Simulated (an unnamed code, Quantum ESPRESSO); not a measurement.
# Re(0001), 4 layers, one monolayer of Se on hcp sites: vacuum level and surface dipole, part 4 of 6

Aim: the work function of each face of Re(0001), 4 layers, one monolayer of Se on hcp sites, and how it moves with functional, pseudopotentials and boundary condition.

Quantum ESPRESSO 7.5; plane-wave DFT, PBE, GBRV ultrasoft pseudopotentials; geometry and cross-check by the unnamed code with PAW datasets.

So far. Step 7 (Ground state: open boundaries by the effective …): The upper level is 3.423 eV against 3.422 eV from the periodic run.

### 8. Ground state: RPBE, GBRV ultrasoft

The geometry stays; functional or pseudopotentials change.

Level of this step: plane-wave DFT, RPBE, GBRV ultrasoft pseudopotentials made under PBE (Quantum ESPRESSO 7.5). input_dft overrides the functional of the files.

gbrv-rpbe.in reads:

```
&control
  prefix = 'gbrv-rpbe'
  outdir = './out'
  pseudo_dir = './pseudo'
  calculation = 'scf'
  tprnfor = .true.
/
&system
  ibrav = 0
  nat = 5
  ntyp = 2
  ecutwfc = 40
  ecutrho = 200
  input_dft = 'rpbe'
  occupations = 'smearing'
  smearing = 'mv'
  degauss = 0.02
  assume_isolated = 'esm'
  esm_bc = 'bc1'
/
&electrons
  conv_thr = 1e-07
  mixing_beta = 0.4
  electron_maxstep = 120
  mixing_mode = 'local-TF'
/
ATOMIC_SPECIES
  Re  186.2070  re_pbe_v1.2.uspp.F.UPF
  Se  78.9710  se_pbe_v1.uspp.F.UPF
CELL_PARAMETERS angstrom
  2.75999999997399 0.00000000000000 0.00000000000000
  1.37999999998699 2.39023011442253 0.00000000000000
  0.00000000000000 0.00000000000000 25.68610000000000
ATOMIC_POSITIONS crystal
  Re  0.666666666667 0.666666666667 -0.168822667033
  Re  -0.000000000000 -0.000000000000 -0.082055894333
  Re  0.666666666667 0.666666666667 0.006596773583
  Re  -0.000000000000 -0.000000000000 0.092526215807
  Se  0.666666666667 0.666666666667 0.168822667033
K_POINTS automatic
  12 12 1 0 0 0
```

Run with:

```console
$ OMP_NUM_THREADS=1 mpirun -n 4 pw.x -nk 4 -in gbrv-rpbe.in > gbrv-rpbe.out
```

The log of the run:

```text
[banner, memory and clock lines left out]
Program PWSCF v.7.5 starts
[citation notice left out]

[...]
Message from routine setup:
[...]
bravais-lattice index     =            0
     lattice parameter (alat)  =       5.2156  a.u.
     unit-cell volume          =    1143.5195 (a.u.)^3
     number of atoms/cell      =            5
     number of atomic types    =            2
     number of electrons       =        66.00
     number of Kohn-Sham states=           40
     kinetic-energy cutoff     =      40.0000  Ry
     charge density cutoff     =     200.0000  Ry
     scf convergence threshold =      1.0E-07
     mixing beta               =       0.4000
     number of iterations used =            8  local-TF  mixing
     Exchange-correlation= RPBE
                           (   1   4  44   4   0   0   0)

     Effective Screening Medium Method
     Boundary Conditions: Vacuum-Slab-Vacuum
     total charge in unit cell        =   0.0000
     grid points for fit at edges     =        4

[...]
PseudoPot. # 1 for Re read from file:
     ./pseudo/re_pbe_v1.2.uspp.F.UPF
     Pseudo is Ultrasoft + core correction, Zval = 15.0
     Generated by new atomic code, or converted to UPF format
     Using radial grid of  981 points,  8 beta functions with:
                l(1) =   0
                l(2) =   0
                l(3) =   1
                l(4) =   1
                l(5) =   2
                l(6) =   2
                l(7) =   3
                l(8) =   3
     Q(r) pseudized with  8 coefficients,  rinner =    1.150   1.150   1.150
                                                       1.150   1.150   1.150
                                                       1.150

     PseudoPot. # 2 for Se read from file:
     ./pseudo/se_pbe_v1.uspp.F.UPF
     Pseudo is Ultrasoft + core correction, Zval =  6.0
     Generated by new atomic code, or converted to UPF format
     Using radial grid of  877 points,  6 beta functions with:
                l(1) =   0
                l(2) =   0
                l(3) =   1
                l(4) =   1
                l(5) =   2
                l(6) =   2
     Q(r) pseudized with  8 coefficients,  rinner =    1.300   1.300   1.300
                                                       1.300   1.300

     atomic species   valence    mass     pseudopotential
     Re               15.00   186.20700     Re( 1.00)
     Se                6.00    78.97100     Se( 1.00)

      6 Sym. Ops. (no inversion) found

[...]
number of k points=    19  Marzari-Vanderbilt smearing, width (Ry)=  0.0200
[...]
Dense  grid:    54729 G-vectors     FFT dimensions: (  24,  24, 225)

     Smooth grid:    39195 G-vectors     FFT dimensions: (  24,  24, 200)

     Initial potential from superposition of free atoms

     starting charge      63.9998, renormalised to      66.0000

     negative rho (up, down):  5.205E-01 0.000E+00
     Starting wfcs are   56 randomized atomic wfcs

     Self-consistent Calculation

     iteration #  1     ecut=    40.00 Ry     beta= 0.40
     Davidson diagonalization with overlap
     c_bands:  2 eigenvalues not converged
     c_bands:  2 eigenvalues not converged
     c_bands:  2 eigenvalues not converged
     c_bands:  1 eigenvalues not converged
     c_bands:  1 eigenvalues not converged
     ethr =  1.00E-02,  avg # of iterations = 10.8

     negative rho (up, down):  5.430E-01 0.000E+00

     total energy              =    -806.08325018 Ry
     estimated scf accuracy    <     455.26992268 Ry

     iteration #  2     ecut=    40.00 Ry     beta= 0.40
[...]
negative rho (up, down):  5.766E-01 0.000E+00

[...]
total energy              =    -801.93446944 Ry
     estimated scf accuracy    <     143.13756656 Ry

     iteration #  3     ecut=    40.00 Ry     beta= 0.40
[...]
negative rho (up, down):  5.691E-01 0.000E+00

[...]
total energy              =    -802.34640239 Ry
     estimated scf accuracy    <      44.67227690 Ry

     iteration #  4     ecut=    40.00 Ry     beta= 0.40
[...]
negative rho (up, down):  5.328E-01 0.000E+00

[...]
total energy              =    -804.64791820 Ry
     estimated scf accuracy    <      10.53812859 Ry

     iteration #  5     ecut=    40.00 Ry     beta= 0.40
[...]
negative rho (up, down):  5.346E-01 0.000E+00

[...]
total energy              =    -804.54292501 Ry
     estimated scf accuracy    <       8.44014924 Ry

     iteration #  6     ecut=    40.00 Ry     beta= 0.40
[...]
negative rho (up, down):  5.302E-01 0.000E+00

[...]
total energy              =    -805.89577284 Ry
     estimated scf accuracy    <       6.93738463 Ry

[...]
iteration # 50     ecut=    40.00 Ry     beta= 0.40
[...]
negative rho (up, down):  5.326E-01 0.000E+00

[...]
total energy              =    -806.36502996 Ry
     estimated scf accuracy    <       0.00000159 Ry

     iteration # 51     ecut=    40.00 Ry     beta= 0.40
[...]
negative rho (up, down):  5.326E-01 0.000E+00

[...]
total energy              =    -806.36504017 Ry
     estimated scf accuracy    <       0.00000094 Ry

     iteration # 52     ecut=    40.00 Ry     beta= 0.40
[...]
negative rho (up, down):  5.326E-01 0.000E+00

[...]
total energy              =    -806.36500485 Ry
     estimated scf accuracy    <       0.00000021 Ry

     iteration # 53     ecut=    40.00 Ry     beta= 0.40
[...]
negative rho (up, down):  5.326E-01 0.000E+00

[...]
End of self-consistent calculation

          k = 0.0000 0.0000 0.0000 (  4813 PWs)   bands (ev):

   -84.4992 -84.2311 -84.1677 -84.1098 -46.7369 -46.3901 -45.9908 -45.8803
   -45.8803 -45.6083 -45.5851 -45.5851 -45.5023 -45.5023 -45.3963 -45.3963
   -21.9492 -13.7737 -12.8279 -11.5389 -10.7487  -9.1715  -6.5125  -6.3770
    -6.3770  -6.1687  -5.8927  -5.8927  -5.7681  -5.5667  -5.5667  -5.1263
    -5.1263  -4.0135  -3.9521  -3.9521  -2.8291  -2.8291  -1.6652  -1.6649

          k = 0.0000 0.0962 0.0000 (  4881 PWs)   bands (ev):

   -84.4940 -84.2259 -84.1623 -84.1060 -46.7188 -46.3781 -46.0158 -45.9252
   -45.8961 -45.6528 -45.6157 -45.6009 -45.5481 -45.5168 -45.4518 -45.4086
   -21.7868 -13.5006 -12.5705 -11.2810 -10.4659  -9.0746  -6.8326  -6.6551
    -6.3308  -6.1609  -6.1518  -5.7804  -5.7606  -5.6862  -5.3444  -5.1992
    -4.9255  -4.4757  -4.1361  -4.1261  -2.9510  -2.8802  -1.7138  -1.5981

[...]
the Fermi energy is    -4.1525 ev

!    total energy              =    -806.36499436 Ry
     estimated scf accuracy    <       0.00000007 Ry
     smearing contrib. (-TS)   =       0.00137349 Ry
     internal energy E=F+TS    =    -806.36636785 Ry

     The total energy is F=E-TS. E is the sum of the following terms:
     one-electron contribution =   14451.50399585 Ry
     hartree contribution      =   -7247.28672615 Ry
     xc contribution           =    -240.47805491 Ry
     ewald contribution        =   -7770.10558263 Ry

     convergence has been achieved in  53 iterations

     negative rho (up, down):  5.326E-01 0.000E+00

     Forces acting on atoms (cartesian axes, Ry/au):

     atom    1 type  1   force =     0.00000000    0.00000000    0.02781645
     atom    2 type  1   force =     0.00000000    0.00000000   -0.03529340
     atom    3 type  1   force =     0.00000000    0.00000000   -0.00014249
     atom    4 type  1   force =    -0.00000000   -0.00000000    0.00097773
     atom    5 type  2   force =     0.00000000    0.00000000    0.00573063

     Total force =     0.045312     Total SCF correction =     0.002419

[...]
```

This step gave:

```
free energy                                                    : -10971.1547 eV
Fermi energy                                                   : -4.152 eV
vacuum line at the lower end of the cell, over the Fermi level : 5.016 eV
vacuum line at the upper end of the cell, over the Fermi level : 3.289 eV
```

The potential energy, planar mean oscillates, so the rows of the table below give means over windows of 2.17 Å about each position, cut where the curve ends. Its maxima inside the range that stand out by 2 % of the span (Å: eV): -3.2: -2.22, -0.9: -1.95, 1.3: -2.71, 3.4: -5.50. Its minima: -4.2: -14.5, -2.3: -14.7, 0.3: -14.8, 2.6: -15.3, 4.3: -26.5.

Electrostatic potential energy of an electron; zero at the Fermi level. Potential energy, planar mean against z; means over each step:

```tsv
z (Å)	potential energy, planar mean (eV)
-11.70	5.02
-9.53	5.02
-7.36	4.90
-5.19	-5.10
-3.02	-9.74
-0.85	-9.41
1.32	-10.2
3.49	-14.8
5.66	-1.87
7.83	3.28
10.00	3.29
12.16	3.29
```

The upper face goes from 3.423 eV (PBE, GBRV) to 3.289 eV, a change of -0.133 eV.

### 9. SCF with pw.x: LDA, PseudoDojo norm-conserving

Level of this step: plane-wave DFT, LDA, PseudoDojo norm-conserving pseudopotentials (Quantum ESPRESSO 7.5).

dojo-lda.in, as its differences from the input of step 8:

```diff
@@ -1,3 +1,3 @@
 &control
-  prefix = 'gbrv-rpbe'
+  prefix = 'dojo-lda'
   outdir = './out'
@@ -11,5 +11,4 @@
   ntyp = 2
-  ecutwfc = 40
-  ecutrho = 200
-  input_dft = 'rpbe'
+  ecutwfc = 78
+  ecutrho = 312
   occupations = 'smearing'
@@ -27,4 +26,4 @@
 ATOMIC_SPECIES
-  Re  186.2070  re_pbe_v1.2.uspp.F.UPF
-  Se  78.9710  se_pbe_v1.uspp.F.UPF
+  Re  186.2070  Re.dojo-sr-lda-0.4.1-standard.upf
+  Se  78.9710  Se.dojo-sr-lda-0.4.1-standard.upf
 CELL_PARAMETERS angstrom
```

Run with:

```console
$ OMP_NUM_THREADS=1 mpirun -n 4 pw.x -nk 4 -in dojo-lda.in > dojo-lda.out
```

The log of the run:

```text
[banner, memory and clock lines left out]
Program PWSCF v.7.5 starts
[citation notice left out]

[...]
Message from routine setup:
[...]
bravais-lattice index     =            0
     lattice parameter (alat)  =       5.2156  a.u.
     unit-cell volume          =    1143.5195 (a.u.)^3
     number of atoms/cell      =            5
     number of atomic types    =            2
     number of electrons       =        76.00
     number of Kohn-Sham states=           46
     kinetic-energy cutoff     =      78.0000  Ry
     charge density cutoff     =     312.0000  Ry
     scf convergence threshold =      1.0E-07
     mixing beta               =       0.4000
     number of iterations used =            8  local-TF  mixing
     Exchange-correlation= SLA  PW   NOGX NOGC
                           (   1   4   0   0   0   0   0)

     Effective Screening Medium Method
     Boundary Conditions: Vacuum-Slab-Vacuum
     total charge in unit cell        =   0.0000
     grid points for fit at edges     =        4

[...]
PseudoPot. # 1 for Re read from file:
     ./pseudo/Re.dojo-sr-lda-0.4.1-standard.upf
     Pseudo is Norm-conserving + core correction, Zval = 15.0
     Generated using ONCVPSP code by D. R. Hamann
     Using radial grid of 1346 points,  8 beta functions with:
                l(1) =   0
                l(2) =   0
                l(3) =   1
                l(4) =   1
                l(5) =   2
                l(6) =   2
                l(7) =   3
                l(8) =   3

     PseudoPot. # 2 for Se read from file:
     ./pseudo/Se.dojo-sr-lda-0.4.1-standard.upf
     Pseudo is Norm-conserving + core correction, Zval = 16.0
     Generated using ONCVPSP code by D. R. Hamann
     Using radial grid of 1198 points,  6 beta functions with:
                l(1) =   0
                l(2) =   0
                l(3) =   1
                l(4) =   1
                l(5) =   2
                l(6) =   2

     atomic species   valence    mass     pseudopotential
     Re               15.00   186.20700     Re( 1.00)
     Se               16.00    78.97100     Se( 1.00)

      6 Sym. Ops. (no inversion) found

[...]
number of k points=    19  Marzari-Vanderbilt smearing, width (Ry)=  0.0200
[...]
Dense  grid:   106635 G-vectors     FFT dimensions: (  30,  30, 288)

     Initial potential from superposition of free atoms

     starting charge      75.9989, renormalised to      76.0000

     negative rho (up, down):  4.476E-05 0.000E+00
     Starting wfcs are   49 randomized atomic wfcs

     Self-consistent Calculation

     iteration #  1     ecut=    78.00 Ry     beta= 0.40
     Davidson diagonalization with overlap
     ethr =  1.00E-02,  avg # of iterations =  2.3

     total energy              =    -936.61533065 Ry
     estimated scf accuracy    <       2.08576888 Ry

     iteration #  2     ecut=    78.00 Ry     beta= 0.40
[...]
total energy              =    -936.80267779 Ry
     estimated scf accuracy    <       1.04711746 Ry

     iteration #  3     ecut=    78.00 Ry     beta= 0.40
[...]
total energy              =    -937.08704367 Ry
     estimated scf accuracy    <       0.14079288 Ry

     iteration #  4     ecut=    78.00 Ry     beta= 0.40
[...]
c_bands:  2 eigenvalues not converged
[...]
total energy              =    -937.24827989 Ry
     estimated scf accuracy    <       0.12878570 Ry

     iteration #  5     ecut=    78.00 Ry     beta= 0.40
[...]
total energy              =    -937.19384671 Ry
     estimated scf accuracy    <       0.11322150 Ry

     iteration #  6     ecut=    78.00 Ry     beta= 0.40
[...]
total energy              =    -937.21759250 Ry
     estimated scf accuracy    <       0.03998393 Ry

[...]
iteration # 45     ecut=    78.00 Ry     beta= 0.40
[...]
negative rho (up, down):  6.715E-06 0.000E+00

[...]
total energy              =    -937.22892749 Ry
     estimated scf accuracy    <       0.00000059 Ry

     iteration # 46     ecut=    78.00 Ry     beta= 0.40
[...]
negative rho (up, down):  8.465E-06 0.000E+00

[...]
total energy              =    -937.22892506 Ry
     estimated scf accuracy    <       0.00000034 Ry

     iteration # 47     ecut=    78.00 Ry     beta= 0.40
[...]
negative rho (up, down):  3.819E-06 0.000E+00

[...]
total energy              =    -937.22893195 Ry
     estimated scf accuracy    <       0.00000060 Ry

     iteration # 48     ecut=    78.00 Ry     beta= 0.40
[...]
End of self-consistent calculation

          k = 0.0000 0.0000 0.0000 ( 13439 PWs)   bands (ev):

   -84.8688 -84.5976 -84.5482 -84.4896 -53.8341 -53.8341 -53.8015 -53.7895
   -53.7895 -47.1001 -46.7542 -46.3477 -46.2339 -46.2339 -45.9677 -45.9431
   -45.9431 -45.8662 -45.8662 -45.7677 -45.7677 -22.3761 -14.1680 -13.2251
   -11.9446 -11.1760  -9.5817  -6.9459  -6.8282  -6.8282  -6.6130  -6.3558
    -6.3558  -6.1822  -6.0339  -6.0339  -5.5936  -5.5936  -4.4162  -4.4162
    -4.3981  -3.2987  -3.2987  -2.1306  -2.1305  -1.4830

          k = 0.0000 0.0962 0.0000 ( 13377 PWs)   bands (ev):

   -84.8635 -84.5923 -84.5429 -84.4858 -53.8342 -53.8318 -53.8002 -53.7905
   -53.7897 -47.0817 -46.7422 -46.3723 -46.2797 -46.2497 -46.0106 -45.9773
   -45.9592 -45.9105 -45.8807 -45.8233 -45.7798 -22.2146 -13.8936 -12.9662
   -11.6848 -10.8917  -9.4846  -7.2680  -7.0903  -6.7778  -6.6026  -6.5977
    -6.2287  -6.2210  -6.1480  -5.8110  -5.6509  -5.3911  -4.9034  -4.5892
    -4.5812  -3.4196  -3.3465  -2.1790  -2.0062  -1.6382

[...]
the Fermi energy is    -4.6037 ev

!    total energy              =    -937.22892745 Ry
     estimated scf accuracy    <       0.00000010 Ry
     smearing contrib. (-TS)   =       0.00141985 Ry
     internal energy E=F+TS    =    -937.23034730 Ry

     The total energy is F=E-TS. E is the sum of the following terms:
     one-electron contribution =   20875.22977583 Ry
     hartree contribution      =  -10466.16667132 Ry
     xc contribution           =    -185.44928581 Ry
     ewald contribution        =  -11160.84416600 Ry

     convergence has been achieved in  48 iterations

     Forces acting on atoms (cartesian axes, Ry/au):

     atom    1 type  1   force =     0.00000000    0.00000000    0.06100133
     atom    2 type  1   force =    -0.00000000   -0.00000000   -0.03630340
     atom    3 type  1   force =     0.00000000    0.00000000    0.00269568
     atom    4 type  1   force =     0.00000000    0.00000000   -0.00288157
     atom    5 type  2   force =     0.00000000    0.00000000   -0.02435075

     Total force =     0.075151     Total SCF correction =     0.003817

[...]
```

This step gave:

- free energy: -12751.6492 eV
- Fermi energy: -4.604 eV
- vacuum line at the lower end of the cell, over the Fermi level: 5.453 eV
- vacuum line at the upper end of the cell, over the Fermi level: 3.754 eV

Electrostatic potential energy of an electron; zero at the Fermi level. Table of potential energy, planar mean by z:

z (Å), potential energy, planar mean (eV) and a bar from the least value:
```
    -12.5        5.5 ##############################
    -12.0        5.5 ##############################
    -11.5        5.5 ##############################
    -11.0        5.5 ##############################
    -10.5        5.5 ##############################
    -10.0        5.5 ##############################
     -9.5        5.5 ##############################
     -9.0        5.5 ##############################
     -8.5        5.5 ##############################
     -8.0        5.4 ##############################
     -7.5        5.4 ##############################
     -7.0        5.4 ##############################
     -6.5        5.1 ##############################
     -6.0        4.3 #############################
     -5.5        1.3 ###########################
     -5.0       -9.2 ###################
     -4.5      -32.2 ##
     -4.0      -25.4 #######
     -3.5       -4.6 ######################
     -3.0       -3.6 #######################
     -2.5      -22.7 #########
     -2.0      -33.9 
     -1.5      -11.8 #################
     -1.0       -1.5 #########################
     -0.5       -9.7 ###################
      0.0      -32.5 #
      0.5      -25.9 ######
      1.0       -5.1 ######################
      1.5       -4.2 #######################
      2.0      -23.7 ########
      2.5      -34.3 
      3.0      -12.7 ################
      3.5       -5.4 ######################
      4.0      -17.1 #############
      4.5      -21.1 ##########
      5.0       -6.1 #####################
      5.5        1.5 ###########################
      6.0        3.3 ############################
      6.5        3.6 #############################
      7.0        3.7 #############################
      7.5        3.7 #############################
      8.0        3.8 #############################
      8.5        3.8 #############################
      9.0        3.8 #############################
      9.5        3.8 #############################
     10.0        3.8 #############################
     10.5        3.8 #############################
     11.0        3.8 #############################
     11.5        3.8 #############################
     12.0        3.8 #############################
     12.5        3.8 #############################
```

The upper face goes from 3.423 eV (PBE, GBRV) to 3.754 eV, a change of +0.332 eV.

(Part 4 of 6 ends here.)

[Logs are printed without paths, hosts, clocks, repeated set-up lines and the standing remarks that a program may print on its own settings, such as how far it seeks lower states.]

[Hosts, paths, dates, database ids (printed as entryN), source tags and the programs' standing remarks are cut or masked in the printed files.]

[Maps of the electrostatic potential energy from the unnamed code leave out the sawtooth potential of an applied field or a dipole correction, so their vacuum need not be flat; planar profiles and work functions include it.]
